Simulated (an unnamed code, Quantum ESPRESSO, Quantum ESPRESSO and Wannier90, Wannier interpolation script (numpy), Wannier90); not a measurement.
# free-standing square Re monolayer, spacing 3.069 A: anomalous Hall and Nernst conductivities from Wannier functions

Wanted: a Wannier model of free-standing square Re monolayer, spacing 3.069 A with spin–orbit coupling, checked against the run, and its Hall response.

Main program and level: Quantum ESPRESSO and Wannier90; PBEsol, plane waves, spinors with spin–orbit coupling; Wannier interpolation.

### Step 1. The structure

The cell holds 1 atom: 1 Re. Its edges and angles: a = 3.069 Å, b = 3.069 Å, c = 14.000 Å, α = 90.0°, β = 90.0°, γ = 90.0°. model lattice. Vacuum lies along c.

 

### Step 2. Self-consistent run

Without spin–orbit coupling the anomalous Hall conductivity of a collinear magnet vanishes, so the run uses two-component states. It also sets the energy scale for the windows of the Wannier step. With the coupling on, the direction of the moments lowers the symmetry and decides which components may be finite.

Starting order: parallel moments, majority spin along (0.00, 0.00, 1.00).

Contents of scf.in:

```
&control
  calculation = 'scf', prefix = 'w', outdir = './tmp', pseudo_dir = './pseudo'
/
&system
  ibrav = 0, nat = 1, ntyp = 1
  ecutwfc = 49
  occupations = 'smearing', smearing = 'fd', degauss = 0.003675
  nbnd = 29
  noncolin = .true., lspinorb = .true.
  starting_magnetization(1) = 0.100, angle1(1) = 0.0000, angle2(1) = 0.0000
/
&electrons
  conv_thr = 1e-09, mixing_beta = 0.7, mixing_mode = 'plain', electron_maxstep = 100
/
CELL_PARAMETERS angstrom
 3.06900000 0.00000000 0.00000000
 0.00000000 3.06900000 0.00000000
 0.00000000 0.00000000 14.00000000
ATOMIC_SPECIES
 Re 1.0 Re.upf
ATOMIC_POSITIONS crystal
 Re 0.00000000 0.00000000 0.50000000
K_POINTS automatic
 7 7 1 0 0 0
```

Launch:

```
$ OMP_NUM_THREADS=1 mpirun -n 2 pw.x -nk 2 -in scf.in > scf.out
```

The program printed:

```text
[excerpt: banner, timings and solver notes left out]
Program PWSCF v.7.5 starts
     bravais-lattice index     =            0
     lattice parameter (alat)  =       5.7996  a.u.
     unit-cell volume          =     889.8533 (a.u.)^3
     number of atoms/cell      =            1
     number of atomic types    =            1
     number of electrons       =        15.00
     number of Kohn-Sham states=           29
     kinetic-energy cutoff     =      49.0000  Ry
     charge density cutoff     =     196.0000  Ry
     scf convergence threshold =      1.0E-09
     mixing beta               =       0.7000
     number of iterations used =            8  plain     mixing
     Exchange-correlation= PBESOL
                           (   1   4  10   8   0   0   0)
     Noncollinear calculation with spin-orbit
     celldm(1)=   5.799569  celldm(2)=   0.000000  celldm(3)=   0.000000
     celldm(4)=   0.000000  celldm(5)=   0.000000  celldm(6)=   0.000000
     crystal axes: (cart. coord. in units of alat)
               a(1) = (   1.000000   0.000000   0.000000 )
               a(2) = (   0.000000   1.000000   0.000000 )
               a(3) = (   0.000000   0.000000   4.561746 )
     reciprocal axes: (cart. coord. in units 2 pi/alat)
               b(1) = (  1.000000  0.000000  0.000000 )
               b(2) = (  0.000000  1.000000  0.000000 )
               b(3) = (  0.000000  0.000000  0.219214 )
     PseudoPot. # 1 for Re read from file:
     ./pseudo/Re.upf
     Pseudo is Norm-conserving + core correction, Zval = 15.0
     Generated using ONCVPSP code by D. R. Hamann
     atomic species   valence    mass     pseudopotential
     Re               15.00     1.00000     Re( 1.00)
     16 Sym. Ops., with inversion, found
   Cartesian axes
     site n.     atom                  positions (alat units)
         1        Re     tau(   1) = (   0.0000000   0.0000000   2.2808732  )
     number of k points=    10  Fermi-Dirac smearing, width (Ry)=  0.0037
                       cart. coord. in units 2pi/alat
        k(    1) = (   0.0000000   0.0000000   0.0000000), wk =   0.0204082
        k(    2) = (   0.0000000   0.1428571   0.0000000), wk =   0.0816327
        k(    3) = (   0.0000000   0.2857143   0.0000000), wk =   0.0816327
        k(    4) = (   0.0000000   0.4285714   0.0000000), wk =   0.0816327
        k(    5) = (   0.1428571   0.1428571   0.0000000), wk =   0.0816327
        k(    6) = (   0.1428571   0.2857143   0.0000000), wk =   0.1632653
        k(    7) = (   0.1428571   0.4285714   0.0000000), wk =   0.1632653
        k(    8) = (   0.2857143   0.2857143   0.0000000), wk =   0.0816327
[... cut ...]
          k = 0.1429 0.4286 0.0000 (  5165 PWs)   bands (ev):
   -81.7173 -81.0814 -51.3584 -51.2539 -40.6295 -40.5428 -39.9233 -39.9214
    -4.0858  -3.5356  -3.4530  -2.8444  -2.6925  -2.2708  -2.1176  -1.5893
    -0.4902  -0.4347  -0.3306   0.2114   2.9855   3.3007   3.6982   4.3479
     6.0775   6.2643   6.7138   7.0660   7.5931
          k = 0.2857 0.2857 0.0000 (  5149 PWs)   bands (ev):
   -81.7165 -81.0806 -51.3606 -51.2558 -40.6336 -40.5385 -39.9367 -39.9298
    -3.8216  -3.3281  -2.9823  -2.7340  -2.4864  -2.4234  -1.8804  -1.7144
    -1.5899  -1.2273  -1.0346  -0.5015   3.2659   4.1385   5.4321   5.6368
     6.6692   6.7441   6.9023   7.1472   7.1618
          k = 0.2857 0.4286 0.0000 (  5123 PWs)   bands (ev):
   -81.7136 -81.0777 -51.3712 -51.2646 -40.6722 -40.5478 -39.9734 -39.9352
    -3.7820  -3.3491  -3.1634  -2.6300  -2.4171  -2.1722  -2.0409  -1.4802
    -1.2639  -0.2753   0.4214   0.9954   3.6436   4.2021   4.7073   5.6559
     7.0050   7.1995   7.5016   7.9473   8.4260
          k = 0.4286 0.4286 0.0000 (  5093 PWs)   bands (ev):
   -81.7107 -81.0748 -51.3816 -51.2732 -40.7082 -40.5543 -40.0119 -39.9422
    -4.2969  -3.7550  -3.2124  -2.7917  -2.5257  -1.8619  -1.7816  -0.0651
     0.0689   0.7089   1.3436   1.9015   3.7392   4.2734   6.0598   6.1343
     6.9729   7.2089   7.9434   8.3948   8.5534
     the Fermi energy is    -1.6598 ev
!    total energy              =    -173.44515320 Ry
     estimated scf accuracy    <          7.4E-10 Ry
     smearing contrib. (-TS)   =      -0.00164926 Ry
     internal energy E=F+TS    =    -173.44350394 Ry
     The total energy is F=E-TS. E is the sum of the following terms:
     one-electron contribution =    -338.73977710 Ry
     hartree contribution      =     165.23034037 Ry
     xc contribution           =     -33.94979712 Ry
     ewald contribution        =      34.01572990 Ry
     total magnetization       =    -0.00    -0.00     1.81 Bohr mag/cell
     absolute magnetization    =     1.83 Bohr mag/cell
     convergence has been achieved in  11 iterations
     XML data file, charge density, pseudopotentials, collected wavefunctions
     Called by init_run:
     Called by electrons:
     Called by c_bands:
     Called by *egterg:
     Called by h_psi:
                                        0.00s GPU  (     310 calls)
     General routines
     Parallel routines
=------------------------------------------------------------------------------=
   JOB DONE.
=------------------------------------------------------------------------------=
=------------------------------------------------------------------------------=
   JOB DONE.
=------------------------------------------------------------------------------=
```

Run time: 28 s. Hardware: 2 MPI ranks of Arm Neoverse V1, shared host; 56 s of CPU time.

Numbers from this step:

```
Fermi energy           : -1.660 eV
magnetization          : 0, 0, 1.81 μB
absolute magnetization : 1.83 μB
```

Spin moment in the sphere by atom:

| atom | x (μB) | y (μB) | z (μB) | size |
| --- | --- | --- | --- | --- |
| Re1 | 0.00 | 0.00 | 1.44 | 1.44 |

The run ends ferromagnetic, in the typed pattern.

### Step 3. States along a path

A path that lies mostly off the mesh serves as the test of the interpolation.

Contents of bands.in:

```
&control
  calculation = 'bands', prefix = 'w', outdir = './tmp', pseudo_dir = './pseudo', verbosity = 'low'
/
&system
  ibrav = 0, nat = 1, ntyp = 1
  ecutwfc = 49
  occupations = 'smearing', smearing = 'fd', degauss = 0.003675
  nbnd = 29
  noncolin = .true., lspinorb = .true.
  starting_magnetization(1) = 0.100, angle1(1) = 0.0000, angle2(1) = 0.0000
/
&electrons
  conv_thr = 1e-09, mixing_beta = 0.7, mixing_mode = 'plain', electron_maxstep = 100, diago_full_acc = .true.
/
CELL_PARAMETERS angstrom
 3.06900000 0.00000000 0.00000000
 0.00000000 3.06900000 0.00000000
 0.00000000 0.00000000 14.00000000
ATOMIC_SPECIES
 Re 1.0 Re.upf
ATOMIC_POSITIONS crystal
 Re 0.00000000 0.00000000 0.50000000
K_POINTS crystal_b
4
 0.00000000 0.00000000 0.00000000 10
 0.00000000 0.50000000 0.00000000 10
 0.50000000 0.50000000 0.00000000 10
 0.00000000 0.00000000 0.00000000 10
```

Launch:

```
$ OMP_NUM_THREADS=1 mpirun -n 2 pw.x -nk 2 -in bands.in > bands.out
```

The program printed:

```text
[excerpt: banner, timings and solver notes left out]
[banner, memory and clock lines left out]
     bravais-lattice index     =            0
     lattice parameter (alat)  =       5.7996  a.u.
     unit-cell volume          =     889.8533 (a.u.)^3
     number of atoms/cell      =            1
     number of atomic types    =            1
     number of electrons       =        15.00
     number of Kohn-Sham states=           29
     kinetic-energy cutoff     =      49.0000  Ry
     charge density cutoff     =     196.0000  Ry
     Exchange-correlation= PBESOL
[...]
-0.6464  -0.4783  -0.2419   0.0159   0.4494   0.6226   3.0515   3.2399
     4.0986   4.2964   4.7197   4.9947   7.5917
          k = 0.0000 0.0000 0.0000 (  5203 PWs)   bands (ev):
   -81.7266 -81.0908 -51.3216 -51.2235 -40.5072 -40.4918 -39.9052 -39.7937
    -6.6505  -6.1712  -4.3535  -3.7209  -3.3541  -1.9489  -1.1024  -1.0320
    -0.5828  -0.4597  -0.3304   0.1312   0.2462   0.5371   2.9760   3.1641
     4.0070   4.2006   4.6489   4.9258   7.4986
     XML data file, pseudopotentials, collected wavefunctions
                                        0.00s GPU  (     918 calls)
                                        0.00s GPU  (     918 calls)
```

Elapsed: 54 s, on 2 MPI ranks; 1.8 min of CPU time.

### Step 4. Non-self-consistent run

This interface needs every point of a uniform mesh, without symmetry, and many empty states for the outer window.

Contents of nscf.in:

```
&control
  calculation = 'nscf', prefix = 'w', outdir = './tmp', pseudo_dir = './pseudo', verbosity = 'low'
/
&system
  ibrav = 0, nat = 1, ntyp = 1
  ecutwfc = 49
  occupations = 'smearing', smearing = 'fd', degauss = 0.003675
  nbnd = 89
  noncolin = .true., lspinorb = .true.
  starting_magnetization(1) = 0.100, angle1(1) = 0.0000, angle2(1) = 0.0000
  nosym = .true., noinv = .true.
/
&electrons
  conv_thr = 1e-09, mixing_beta = 0.7, mixing_mode = 'plain', electron_maxstep = 100, diago_full_acc = .true.
/
CELL_PARAMETERS angstrom
 3.06900000 0.00000000 0.00000000
 0.00000000 3.06900000 0.00000000
 0.00000000 0.00000000 14.00000000
ATOMIC_SPECIES
 Re 1.0 Re.upf
ATOMIC_POSITIONS crystal
 Re 0.00000000 0.00000000 0.50000000
K_POINTS crystal
25
 0.0000000000 0.0000000000 0.0000000000 0.04000000
 0.0000000000 0.2000000000 0.0000000000 0.04000000
 0.0000000000 0.4000000000 0.0000000000 0.04000000
 ... (the rest of the uniform mesh)
```

Launch:

```
$ OMP_NUM_THREADS=1 mpirun -n 2 pw.x -nk 2 -in nscf.in > nscf.out
```

The program printed:

```text
[excerpt: banner, timings and solver notes left out]
[banner, memory and clock lines left out]
     bravais-lattice index     =            0
     lattice parameter (alat)  =       5.7996  a.u.
     unit-cell volume          =     889.8533 (a.u.)^3
     number of atoms/cell      =            1
     number of atomic types    =            1
     number of electrons       =        15.00
     number of Kohn-Sham states=           89
     kinetic-energy cutoff     =      49.0000  Ry
     charge density cutoff     =     196.0000  Ry
[...]
17.2742  17.9134  18.0694  18.3229  18.3363  18.3738  18.5822  18.6502
    19.0709  19.1014  19.4049  19.9591  20.1809  20.5956  20.7202  21.0710
    21.5770  21.7529  21.8305  22.2398  22.3225  22.6684  22.8530  23.1286
    23.4228  23.6986  23.7540  23.9774  24.0367  24.1530  24.4157  24.4510
    24.8510
     the Fermi energy is    -1.6677 ev
     (compare with:    -1.6598 eV, computed in scf)
     XML data file, pseudopotentials, collected wavefunctions
                                        0.00s GPU  (     957 calls)
                                        0.00s GPU  (     957 calls)
```

Run time: 3.5 min. Hardware: 2 MPI ranks.

### Step 5. The interface to Wannier90

Overlaps between neighbouring points give spreads and the position operator; the spin matrices serve the spin current.

Contents of pw2wan.in:

```
&inputpp
  outdir = './tmp', prefix = 'w', seedname = 'w'
  write_mmn = .true., write_amn = .true., write_spn = .true., spn_formatted = .true.
/
```

Launch:

```
$ OMP_NUM_THREADS=1 mpirun -n 2 pw2wannier90.x -in pw2wan.in > pw2wannier90.out
```

The program printed:

```text
[excerpt: banner, timings and solver notes left out]
[banner, memory and clock lines left out]
     Reading nscf_save data
     ./tmp/w.save/
     IMPORTANT: XC functional enforced from input :
     Exchange-correlation= PBESOL
                           (   1   4  10   8   0   0   0)
     Any further DFT definition will be discarded
     Please, verify this is what you really want
     Reading collected, re-writing distributed wavefunctions
      Spin CASE ( non-collinear )
  Wannier mode is: standalone
  -----------------
  *** Reading nnkp
  -----------------
[...]
0.000000    0.000000    2.280873  1  1  1    1.000000
[... cut ...]
  *** Compute  A projections
  Number of local k points =       25
  AMN calculated
  ---------------
  *** Compute  M
  ---------------
  Number of local k points =       25
  MMN calculated
  ------------------
  *** Compute  Spin
  ------------------
  Number of local k points =       25
  SPIN calculated
  *** Orbital terms are not computed
  *** SHC terms are not computed
  ----------------
  *** Write bands
  ----------------
  *** Plot info is not printed
  *** Parity info is not printed
  ------------
  *** Stop pp
  ------------
     Internal routines:
     Internal routines:
```

Elapsed: 26 s, on 2 MPI ranks; 52 s of CPU time.

### Step 6. Wannier90

Wannier90 first disentangles the subspace, then fixes the gauge.

Contents of w.win:

```
num_wann = 18
num_bands = 81
exclude_bands = 1-8
dis_win_max = 23.99
dis_froz_max = 1.34
dis_num_iter = 200
dis_conv_tol = 1e-7
dis_mix_ratio = 0.8
num_iter = 200
conv_tol = 1e-6
conv_window = 4
num_print_cycles = 50
guiding_centres = true
spinors = true
spn_formatted = true
write_u_matrices = true
begin projections
f=0.000000,0.000000,0.500000:s;p;d
end projections
begin unit_cell_cart
ang
 3.06900000 0.00000000 0.00000000
 0.00000000 3.06900000 0.00000000
 0.00000000 0.00000000 14.00000000
end unit_cell_cart
begin atoms_frac
Re 0.00000000 0.00000000 0.50000000
end atoms_frac
mp_grid = 5 5 1
begin kpoints
 0.0000000000 0.0000000000 0.0000000000
 0.0000000000 0.2000000000 0.0000000000
 0.0000000000 0.4000000000 0.0000000000
 ... (the rest of the uniform mesh)
end kpoints
```

Launch:

```
$ OMP_NUM_THREADS=1 mpirun -n 2 wannier90.x w > wannier90.out
```

The program printed:

```text
[excerpt: banners, tables of k-points and intermediate centres left out]
                                    SYSTEM
                                    ------
                              Lattice Vectors (Ang)
                    a_1     3.069000   0.000000   0.000000
                    a_2     0.000000   3.069000   0.000000
                    a_3     0.000000   0.000000  14.000000
                   Unit Cell Volume:     131.86265  (Ang^3)
                        Reciprocal-Space Vectors (Ang^-1)
                    b_1     2.047307   0.000000   0.000000
                    b_2     0.000000   2.047307   0.000000
                    b_3     0.000000   0.000000   0.448799
 *----------------------------------------------------------------------------*
 |   Site       Fractional Coordinate          Cartesian Coordinate (Ang)     |
 +----------------------------------------------------------------------------+
 | re   1   0.00000   0.00000   0.50000   |    0.00000   0.00000   7.00000    |
 *----------------------------------------------------------------------------*
                                ------------
                                K-POINT GRID
                                ------------
             Grid size =  5 x  5 x  1      Total points =   25
 *---------------------------------- MAIN ------------------------------------*
 |  Number of Wannier Functions               :                18             |
 |  Number of Objective Wannier Functions     :                18             |
 |  Number of input Bloch states              :                81             |
 |  Output verbosity (1=low, 5=high)          :                 1             |
[... cut ...]
 +---------------------------------------------------------------------+<-- DIS
[... further iterations ...]
             <<<      Delta < 1.000E-07  over  3 iterations     >>>
             <<< Disentanglement convergence criteria satisfied >>>
        Final Omega_I    20.34027113 (Ang^2)
 +----------------------------------------------------------------------------+
 Writing checkpoint file w.chk... done
 *------------------------------- WANNIERISE ---------------------------------*
[... further iterations ...]
 Initial State
[... further iterations ...]
    100    -0.196E-01     0.2294151896       25.8698771126       3.29  <-- CONV
    150    -0.340E-02     0.0820229261       25.5696668671       3.54  <-- CONV
    200    -0.141E-02     0.0473979763       25.4802056198       3.79  <-- CONV
 Final State
  WF centre and spread    1  ( -0.040725, -0.139179, -6.100636 )     1.59523013
  WF centre and spread    2  ( -0.086236, -0.211570, -6.191047 )     1.47419745
  WF centre and spread    3  ( -0.108125, -0.115614,  5.973607 )     1.62208266
  WF centre and spread    4  (  0.199521, -0.409572,  6.296421 )     1.45415734
  WF centre and spread    5  (  0.510929, -0.514693, -6.878712 )     1.48009321
  WF centre and spread    6  ( -0.479175, -0.484991, -6.964891 )     1.42376658
  WF centre and spread    7  ( -0.510732,  0.500077, -6.729177 )     1.50044931
  WF centre and spread    8  (  0.433470,  0.414207, -6.506061 )     1.43631977
  WF centre and spread    9  ( -0.492685, -0.490595, -6.907561 )     1.46707258
  WF centre and spread   10  (  0.459834, -0.431928, -6.802855 )     1.41510320
  WF centre and spread   11  (  0.148309,  0.034886,  6.668976 )     1.35149114
  WF centre and spread   12  ( -0.449163,  0.191165,  6.364210 )     1.45294155
  WF centre and spread   13  ( -0.000879,  0.242608,  6.649086 )     1.37639705
  WF centre and spread   14  (  0.382988,  0.450488,  6.466362 )     1.45463191
  WF centre and spread   15  ( -0.009691, -0.013327,  6.995667 )     1.01080001
  WF centre and spread   16  (  0.013285,  0.010094,  6.995799 )     1.01477764
  WF centre and spread   17  (  0.505939,  0.498882, -6.677138 )     1.49633961
  WF centre and spread   18  ( -0.478954,  0.471893, -6.656665 )     1.45435448
  Sum of centres and spreads ( -0.002090,  0.002833,-14.004614 )    25.48020562
         Spreads (Ang^2)       Omega I      =    20.340271130
        ================       Omega D      =     0.006305052
                               Omega OD     =     5.133629437
    Final Spread (Ang^2)       Omega Total  =    25.480205620
 Writing checkpoint file w.chk... done
 *---------------------------------------------------------------------------*
 |                               PLOTTING                                    |
 *---------------------------------------------------------------------------*
 *===========================================================================*
 *===========================================================================*
 All done: wannier90 exiting
```

Read from the output:

* gauge-invariant spread: 20.34 Å²
* diagonal spread: 0.006305 Å²
* off-diagonal spread: 5.134 Å²
* total spread: 25.48 Å²

(Part 1 of 3 ends here.)

[Logs and program files are shortened in this print: banners, set-up blocks, solver, clock and traceback lines can be left out without a mark of their own.]

[Logs are printed without paths, hosts, clocks, repeated set-up lines and the standing remarks that a program may print on its own settings, such as how far it seeks lower states.]

[Hosts, paths, dates, database ids (printed as entryN), source tags and the programs' standing remarks are cut or masked in the printed files.]

[Where a cell is said to come from a database of computed structures, the database is the Materials Project.]

[Lattice constants of own cells that a recipe calls measured were typed without a cited source.]
